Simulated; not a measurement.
Records of electronic-structure calculations.

```xyz
3
Lattice="3.675 0.000 0.000 -1.837 3.182 0.000 0.000 0.000 36.437" Properties=species:S:1:pos:R:3 subject="The 1T-HfSSe monolayer between two gates" method="plane-wave DFT, PBE-D3(BJ), built-in PAW (and 1 further level or step)" program="unnamed code" settings_of_one_run="cutoff 420 eV, 48×48×1 k-mesh, Fermi-Dirac occupations, smearing width 0.02585 eV, 1 layers, stack 1T-HfSSe monolayer, gates two, alike, added electrons 0, PAW set soft 2, distance from the layer to a gate 6 Å" cost="13 runs, 20 min in all on 4 threads of Intel Xeon Platinum 8259CL at 2.50GHz (Skylake/Cascade Lake), shared host (the runs of this entry)" notes="Spin-orbit coupling is left out, which matters for the bands of elements this heavy." gap_with_uncharged_gates="0.727 eV" gate_voltage_at_11x1e13_holes_per_cm2="-5.80 V" fermi_level_shift_at_11x1e13_holes_per_cm2="-0.81 eV" gate_voltage_at_6x1e13_electrons_per_cm2="+3.13 V" fermi_level_shift_at_6x1e13_electrons_per_cm2="+0.46 eV" total_capacitance_near_9x1e13_holes_per_cm2="3.25 µF/cm²" mean_quantum_capacitance_near_9x1e13_holes_per_cm2="44 µF/cm²"
Se    1.837    1.061   16.700
Hf    0.000    0.000   18.336
S     0.000    2.121   19.737
```

[Logs are printed without paths, hosts, clocks, repeated set-up lines and the standing remarks that a program may print on its own settings, such as how far it seeks lower states.]

[Hosts, paths, dates, database ids (printed as entryN), source tags and the programs' standing remarks are cut or masked in the printed files.]

[Maps of the electrostatic potential energy from the program leave out the sawtooth potential of an applied field or a dipole correction, so their vacuum need not be flat; planar profiles and work functions include it.]
